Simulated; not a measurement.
# What BiHSe (built on the sites of a database entry of YHSe) distorts into, part 2 of 3

Wanted: the energy along a soft mode of BiHSe (built on the sites of a database entry of YHSe) and the structure at the end.

DFT LDA, scalar-relativistic, plane waves, PAW.

So far, highest frequency on the path or at a solved wavevector (cm⁻¹): step 2 (the dispersion) 882. Also lowest frequency on the path (cm⁻¹): step 2 -84.4.

The structure was built from a prototype and need not be the compound's stable phase.

## 4. The mode frozen in, largest atomic shift 0.22 Å

The atoms are moved along the unstable eigenvector, the largest shift by 0.22 Å, with the cell fixed.

Contents of input.yaml:

```yaml
crystal:
  lattice:
    - [3.9056482505, 3.394e-06, 0.0]
    - [-1.9528270645, 3.3823889062, 0.0]
    - [0.0, 0.0, 4.0544953248]
  atoms:
    - { symbol: Bi, position: [0.0091339502, -0.0020124585, 0.0] }
    - { symbol: H, position: [0.283327491, 0.6776843186, 0.0] }
    - { symbol: Se, position: [0.6431338422, 0.3385182569, 0.5] }
kpoints:
  mp_grid: { grid: [12, 12, 10] }
hamiltonian:
  xc: lda
scf:
  occupations: { method: methfessel_paxton, width: 0.15 }
output:
  forces: true
  stress: true
  eigenvalues: true
```

On the command line:

```
$ dft run input.yaml --threads 4 --pin off --max-ram 7168MiB --backend cpu --events-out ev --progress --plain --runs-dir out
```

Numbers of over 12 decimals in the logs are rounded to 6 here.

What it wrote:

```text
[...]
Crystal: 3 atoms, lattice volume = 53.562 Å³
Basis set: ecut = 420 eV, 1057 PW (Γ)
Bands: 20, of which v1, the nominal top of the filled ones, is band 16 counted from 1 (15 counted from 0)
Symmetry: 2 space group operations
[...]
k-points: 444 of 1440 (time reversal used)
[...]
--- Band table (eV; the first three rows and the last of 444) ---
  k-point 0: bands = [... 12 lower, 6.7489, 8.7970, 9.4124, 10.5832, 12.5832, 13.3700, 14.7919, 15.7069]
  k-point 1: bands = [... 12 lower, 7.0231, 8.8679, 9.4594, 10.6088, 12.6057, 13.3360, 14.7265, 15.5818]
  k-point 2: bands = [... 12 lower, 7.6899, 9.0692, 9.5888, 10.6774, 12.6601, 13.2120, 13.9049, 16.1603]
  k-point 443: bands = [... 12 lower, 4.0674, 5.7325, 9.1466, 9.2199, 10.7300, 12.3458, 18.4421, 19.2625]
[key lines of the parts left out:]
SCF converged after 7 iterations
Free energy (F): -17484.657501 eV
Fermi energy:    10.709678 eV
P = ⅓ Tr σ = 1.2043 GPa (12.043 kbar)
```

It took 9.6 s on 4 threads of Arm Neoverse V2, shared host; peak memory 0.72 GiB; 37 s of CPU time.

This step gave:

- pressure: 1.204 GPa
- energy from the undistorted cell: -3.756 meV/atom

The energy, extrapolated to zero smearing, is -3.76 meV/atom against the undistorted cell.

The run ends at a pressure of 1.20 GPa, with forces up to 0.19 eV/Å.

## 5. Energy along the mode, all amplitudes (two of the runs are shown above)

An imaginary frequency means negative curvature, so the energy should fall and then rise again as anharmonic terms take over.

This step gave:

```
depth at the lowest point sampled  : 3.756 meV/atom
largest atomic shift at that point : 0.22 Å
```

Table of energy from the parent by largest shift of an atom, one sign:

| largest shift of an atom, one sign (Å) | energy from the parent (meV/atom) |
| --- | --- |
| 0.000 | 0 |
| 0.040 | -0.18 |
| 0.080 | -0.718 |
| 0.140 | -2.12 |
| 0.220 | -3.76 |
| 0.320 | -0.098 |
| 0.450 | 32.8 |

Displacement at unit largest shift by atom:

| atom | x (Å) | y (Å) | z (Å) | size |
| --- | --- | --- | --- | --- |
| Bi1 | 0.18 | -0.03 | 0.00 | 0.18 |
| H2 | -0.99 | 0.17 | 0.00 | 1.00 |
| Se3 | -0.46 | 0.08 | 0.00 | 0.47 |

The lowest of the steps tried is at 0.22 Å, 3.76 meV/atom below the parent; the bottom of the well need not coincide with a step.

## 6. Relaxing from the distorted cell

Starting from the lowest point found, all atoms and the cell are let go, so that strain and other modes of the same symmetry can join in.

input.yaml, as its differences from that of step 4:

```diff
@@ -19 +19,6 @@
   eigenvalues: true
+relax:
+  adjacent_minimum: "off"
+  f_tol: 0.002
+  max_steps: 120
+  cell: { stress_tol: 0.03 }
```

What it wrote:

```text
[...]
Crystal: 3 atoms, lattice volume = 53.562 Å³
Basis set: ecut = 420 eV, 1057 PW (Γ)
Bands: 20, of which v1, the nominal top of the filled ones, is band 16 counted from 1 (15 counted from 0)
Symmetry: 2 space group operations
[...]
k-points: 444 of 1440 (time reversal used)
[...]
SCF iter   1: F=—  HF=-17484.663852 eV  |F-HF|=—  |Δ(HF+E_count)|=         —  Δρ=6.74e-3  dr2=1.74e-2  ethr=1.77e-3  ⟨swp⟩=5.2  Hψ=39017  notcnv=0
[...]
SCF iter   7: F=-17484.657501 eV  HF=-17484.657501 eV  |F-HF|=2.79e-8  |Δ(HF+E_count)|=   1.79e-7  S|Δr|=    0.00e0  Δρ=9.01e-6  dr2=7.45e-8  ethr=3.13e-10  ⟨swp⟩=3.7  Hψ=36897  notcnv=0
SCF 1 converged in 7 iterations: F = -17484.657501 eV  dr2 = 7.45e-8
[...]
relax step   1: F+E_penalty+E_count = -17484.65750066 eV  Δ(F+E_penalty+E_count) = +0.000e0 eV  max|allowed force component| = 1.850e-1 eV/Å  Δτ_max = 0.0000 Å  P = +1.204 GPa  Ω = 53.562 Å³  (7 SCF iters, dr2 threshold 1.00e-7 eV, accepted)
Crystal: 3 atoms, lattice volume = 55.751 Å³
Basis set: ecut = 420 eV, 1081 PW (Γ)
[...]
SCF iter   7: F=-17484.666326 eV  HF=-17484.666326 eV  |F-HF|=2.02e-8  |Δ(HF+E_count)|=   6.62e-8  S|Δr|=    0.00e0  Δρ=7.14e-6  dr2=4.26e-8  ethr=9.37e-10  ⟨swp⟩=5.2  Hψ=41521  notcnv=0
SCF 2 converged in 7 iterations: F = -17484.666326 eV  dr2 = 4.26e-8
relax step   2: F+E_penalty+E_count = -17484.66632636 eV  Δ(F+E_penalty+E_count) = -8.826e-3 eV  max|allowed force component| = 2.634e-1 eV/Å  Δτ_max = 0.0746 Å  P = -1.345 GPa  Ω = 55.751 Å³  energy of the carried Pulay correction = -8.314e-4 eV  (7 SCF iters, dr2 threshold 3.00e-7 eV, accepted)
Crystal: 3 atoms, lattice volume = 54.977 Å³
[...]
SCF iter   6: F=-17484.676416 eV  HF=-17484.676416 eV  |F-HF|=1.22e-8  |Δ(HF+E_count)|=   3.10e-8  S|Δr|=    0.00e0  Δρ=6.97e-6  dr2=4.46e-8  ethr=9.37e-10  ⟨swp⟩=5.2  Hψ=38624  notcnv=0
SCF 3 converged in 6 iterations: F = -17484.676416 eV  dr2 = 4.46e-8
relax step   3: F+E_penalty+E_count = -17484.67641610 eV  Δ(F+E_penalty+E_count) = -1.009e-2 eV  max|allowed force component| = 1.711e-1 eV/Å  Δτ_max = 0.0221 Å  P = -0.151 GPa  Ω = 54.977 Å³  energy of the carried Pulay correction = -5.413e-4 eV  (6 SCF iters, dr2 threshold 3.00e-7 eV, accepted)
[... from here on, the SCF cycles and remarks between the steps are left out ...]
relax step   4: F+E_penalty+E_count = -17484.68473051 eV  Δ(F+E_penalty+E_count) = -8.314e-3 eV  max|allowed force component| = 1.105e-1 eV/Å  Δτ_max = 0.0310 Å  P = +0.457 GPa  Ω = 55.045 Å³  energy of the carried Pulay correction = -5.669e-4 eV  (6 SCF iters, dr2 threshold 3.00e-7 eV, accepted)
relax step   5: F+E_penalty+E_count = -17484.69300934 eV  Δ(F+E_penalty+E_count) = -8.279e-3 eV  max|allowed force component| = 6.730e-2 eV/Å  Δτ_max = 0.0550 Å  P = +0.146 GPa  Ω = 56.600 Å³  energy of the carried Pulay correction = -1.145e-3 eV  (5 SCF iters, dr2 threshold 3.00e-7 eV, accepted)
relax step   6: F+E_penalty+E_count = -17484.69261462 eV  Δ(F+E_penalty+E_count) = +3.947e-4 eV  max|allowed force component| = 1.568e-1 eV/Å  Δτ_max = 0.0311 Å  P = +0.686 GPa  Ω = 56.858 Å³  energy of the carried Pulay correction = -1.240e-3 eV  (5 SCF iters, dr2 threshold 3.00e-7 eV, rejected (line search))
relax step   7: F+E_penalty+E_count = -17484.69497728 eV  Δ(F+E_penalty+E_count) = -1.968e-3 eV  max|allowed force component| = 3.790e-2 eV/Å  Δτ_max = 0.0174 Å  P = +0.076 GPa  Ω = 56.860 Å³  energy of the carried Pulay correction = -1.240e-3 eV  (8 SCF iters, accepted)
relax step   8: F+E_penalty+E_count = -17484.69538596 eV  Δ(F+E_penalty+E_count) = -4.087e-4 eV  max|allowed force component| = 2.869e-2 eV/Å  Δτ_max = 0.0687 Å  P = +0.119 GPa  Ω = 57.428 Å³  energy of the carried Pulay correction = -1.446e-3 eV  (5 SCF iters, dr2 threshold 3.00e-7 eV, accepted)
relax step   9: F+E_penalty+E_count = -17484.69622990 eV  Δ(F+E_penalty+E_count) = -8.439e-4 eV  max|allowed force component| = 7.138e-3 eV/Å  Δτ_max = 0.0353 Å  P = +0.019 GPa  Ω = 57.269 Å³  energy of the carried Pulay correction = -1.389e-3 eV  (5 SCF iters, dr2 threshold 1.32e-7 eV, accepted)
relax step  10: F+E_penalty+E_count = -17484.69625232 eV  Δ(F+E_penalty+E_count) = -2.242e-5 eV  max|allowed force component| = 3.045e-3 eV/Å  Δτ_max = 0.0059 Å  P = -0.031 GPa  Ω = 57.355 Å³  energy of the carried Pulay correction = -1.420e-3 eV  (5 SCF iters, dr2 threshold 1.12e-8 eV, accepted)
relax step  11: F+E_penalty+E_count = -17484.69626028 eV  Δ(F+E_penalty+E_count) = -7.957e-6 eV  max|allowed force component| = 5.020e-4 eV/Å  Δτ_max = 0.0006 Å  P = +0.001 GPa  Ω = 57.345 Å³  energy of the carried Pulay correction = -1.416e-3 eV  (3 SCF iters, dr2 threshold 7.03e-9 eV, accepted)
[...]
SCF iter   6: F=-17484.697736 eV  HF=-17484.697736 eV  |F-HF|=7.28e-12  |Δ(HF+E_count)|=  6.91e-11  S|Δr|=    0.00e0  Δρ=4.25e-8  dr2=7.90e-13  ethr=1.00e-12  ⟨swp⟩=6.2  Hψ=42831  notcnv=0
SCF 12 converged in 6 iterations: F = -17484.697736 eV  dr2 = 7.90e-13
relax step  12: F+E_penalty+E_count = -17484.69773573 eV  Δ(F+E_penalty+E_count) = -1.475e-3 eV  max|allowed force component| = 5.039e-4 eV/Å  Δτ_max = 0.0000 Å  P = +0.008 GPa  Ω = 57.345 Å³  stress off target by 1.78e-2 GPa  SCF on the basis re-selected at this cell (its energy is not comparable with the rows above)  (6 SCF iters)
basis re-selected at this cell: Δ(F+E_penalty+E_count) = -1.475e-3 eV, ΔP = +0.007 GPa vs the last step (what re-selecting the basis moved, of the pressure what is left beyond the Pulay correction that the steps carried, after the strain that the cell walked since its last selection, with what the two solves' SCF thresholds leave and, on support functions, any second-order correction that the steps lacked; it is no measure of the basis error at this ecutwfc). The dense FFT grid was sized anew with the basis: this SCF ran on 30×30×27 points, the steps before it on 27×27×30, so part of this shift can come from that change (see relax.cell in the input reference). [rest of the remark cut]
SCF converged after 6 iterations
[...]
Free energy (F): -17484.697736 eV
[...]
Internal energy: -17484.698145 eV  (E = F + TS)
E sigma→0 (E₀):  -17484.697838 eV
Entropy (-TS):   0.000409 eV (0.136 meV/atom)
Fermi energy:    9.336400 eV
[...]
--- Forces (eV/Å), atoms counted from 1 ---
  atom   1  Bi    -0.00046375    -0.00014696     0.00000000
  atom   2  H     -0.00004030     0.00000260     0.00000000
  atom   3  Se     0.00050376     0.00014456     0.00000000
  max |Σ_I F_I| component: 2.93e-7 eV/Å
--- Stress (GPa, compression-positive) ---
        0.008880       0.004198      -0.000000
        0.004198       0.015852       0.000000
       -0.000000       0.000000      -0.001310
  P = ⅓ Tr σ = 0.0078 GPa (0.078 kbar)
--- Band table (eV; the first three rows and the last of 444) ---
  k-point 0: bands = [... 12 lower, 6.1256, 7.0693, 8.4524, 8.8747, 11.0895, 12.6874, 13.9504, 14.3740]
  k-point 1: bands = [... 12 lower, 6.2995, 7.1553, 8.4912, 8.9067, 11.1455, 12.6522, 13.5796, 14.5188]
  k-point 2: bands = [... 12 lower, 6.7436, 7.4051, 8.5941, 8.9888, 11.3008, 12.3919, 12.5786, 15.3090]
  k-point 443: bands = [... 12 lower, 3.7742, 5.4149, 7.8986, 7.9307, 9.8929, 10.6886, 17.5720, 18.1128]
--- Relaxed structure (11 steps of the walk, 10 accepted, 1 SCFs on fresh bases) ---
  F+E_penalty+E_count = -17484.69773573 eV   max|allowed force component| = 5.039e-4 eV/Å   (the final SCF, on the basis selected at the relaxed cell)
  cell:  # Å, volume = 57.3455 Å³
    - [4.064889, -0.047749, 1.1770765634564853e-17]
    - [-2.073802, 3.551902, -1.047670143786859e-17]
    - [1.2219362792818802e-17, -5.503635194722946e-18, 3.999248]
  atoms:
    - { symbol: Bi, position: [0.046815, -0.00667083, 4.278951947427098e-18] }
    - { symbol: H, position: [0.266360, 0.681389, -2.012734299652644e-18] }
    - { symbol: Se, position: [0.622421, 0.339472, 0.500000] }
```

Elapsed: 2.5 min, on 4 threads; peak memory 0.81 GiB.

Relaxation path:

| step | energy less that of the first step (eV) | largest force component (eV/Å) | pressure (GPa) | volume (Å³) |
| --- | --- | --- | --- | --- |
| 1 | 0.0000 | 0.1850 | 1.20 | 53.56 |
| 2 | -0.0088 | 0.2634 | -1.34 | 55.75 |
| 3 | -0.0189 | 0.1711 | -0.15 | 54.98 |
| 4 | -0.0272 | 0.1105 | 0.46 | 55.04 |
| 5 | -0.0355 | 0.0673 | 0.15 | 56.60 |
| 6 | -0.0351 | 0.1568 | 0.69 | 56.86 |
| 7 | -0.0375 | 0.0379 | 0.08 | 56.86 |
| 8 | -0.0379 | 0.0287 | 0.12 | 57.43 |
| 9 | -0.0387 | 0.0071 | 0.02 | 57.27 |
| 10 | -0.0388 | 0.0030 | -0.03 | 57.36 |
| 11 | -0.0388 | 0.0005 | 0.00 | 57.35 |
| 12* | -0.0402 | 0.0005 | 0.01 | 57.35 |

Relaxation steps marked * repeat the geometry before them on a plane-wave basis chosen anew for their cell, so energy and pressure can jump there. Relaxation step 6 was tried and not accepted.

The run keeps the 2 symmetry operations that it works with, so distortions that break them were not tested.

| cell as run | before | after | change |
| --- | --- | --- | --- |
| a (Å) | 3.906 | 4.065 | +4.1 % |
| b (Å) | 3.906 | 4.113 | +5.3 % |
| c (Å) | 4.054 | 3.999 | -1.4 % |
| γ (°) | 120.00 | 120.95 | +0.8 % |
| volume (Å³/atom) | 17.85 | 19.12 | +7.1 % |

The atoms that moved most (Å, as changes of fractional coordinates times the final cell):

| atom | dx | dy | dz | length |
| --- | --- | --- | --- | --- |
| Bi1 | 0.163 | -0.018 | 0.000 | 0.164 |
| Se3 | -0.086 | 0.004 | 0.000 | 0.086 |
| H2 | -0.077 | 0.014 | 0.000 | 0.078 |

Final coordinates:

```xyz
3
Lattice="4.0649 -0.0477 0.0000 -2.0738 3.5519 0.0000 0.0000 0.0000 3.9992" Properties=species:S:1:pos:R:3 pbc="T T T"
Bi    0.2041   -0.0259    0.0000
H    -0.3303    2.4075    0.0000
Se    1.8261    1.1761    1.9996
```

Numbers from this step:

```
pressure          : 0.007808 GPa
volume per atom   : 19.12 Å³
gap on the k-mesh : 0.3390 eV
```

The distorted start has space group Pm; the relaxation ends in Pm.

## 7. The new phase in its own primitive cell

The relaxed structure is symmetrised, reduced to its primitive cell and relaxed tightly, as its phonons need.

Contents of input.yaml:

```yaml
crystal:
  lattice:
    - [4.0303239879, 0.0, 0.0]
    - [0.0, 3.9992480803, 0.0]
    - [-1.9666473916, 0.0, 3.5577942399]
  atoms:
    - { symbol: Bi, position: [0.9933291695, 0.0, 0.9465141965] }
    - { symbol: H, position: [0.6813885558, 0.0, 0.4150289553] }
    - { symbol: Se, position: [0.3394723917, 0.5, 0.7170516818] }
kpoints:
  mp_grid: { grid: [10, 8, 10] }
hamiltonian:
  xc: lda
scf:
  occupations: { method: fixed }
output:
  forces: true
  stress: true
  eigenvalues: true
relax:
  adjacent_minimum: "off"
  f_tol: 0.001
  max_steps: 60
  cell: { stress_tol: 0.01 }
```

What it wrote:

```text
[...]
Crystal: 3 atoms, lattice volume = 57.345 Å³
Basis set: ecut = 420 eV, 1121 PW (Γ)
Bands: 20, of which v1, the nominal top of the filled ones, is band 16 counted from 1 (15 counted from 0)
Symmetry: 2 space group operations
[...]
k-points: 260 of 800 (time reversal used)
[...]
--- Relaxed structure (4 steps of the walk, 4 accepted, 1 SCFs on fresh bases) ---
[...]
cell:  # Å, volume = 57.4042 Å³
    - [4.032243, 0.0, -0.000253356]
    - [0.0, 3.999872, 0.0]
    - [-1.967808, 0.0, 3.559311]
  atoms:
    - { symbol: Bi, position: [0.994313, 0.0, 0.946319] }
    - { symbol: H, position: [0.680766, 0.0, 0.415296] }
    - { symbol: Se, position: [0.339111, 0.5, 0.716980] }
[key lines of the parts left out:]
SCF converged after 5 iterations
Free energy (F): -17484.697771 eV
Fermi energy:    9.239227 eV
P = ⅓ Tr σ = -0.0032 GPa (-0.032 kbar)
```

Run time: 33 s. Hardware: 4 threads; peak memory 0.63 GiB.

Little changed from the start: no atom moved by 0.005 Å and no cell edge by 0.1 %.

This step gave:

```
pressure           : -0.003197 GPa
gap on the k-mesh  : 0.3712 eV
volume per atom    : 19.13 Å³
direct gap on mesh : 0.5071 eV
```

The largest force component left is 0.51 meV/Å and the pressure is -0.003 GPa, within the tolerances set. The cell now holds 19.13 Å³/atom.

(Part 2 of 3 ends here.)

[Logs are printed without paths, hosts, clocks, repeated set-up lines and the standing remarks that a program may print on its own settings, such as how far it seeks lower states.]

[Hosts, paths, dates, database ids (printed as entryN), source tags and the programs' standing remarks are cut or masked in the printed files.]
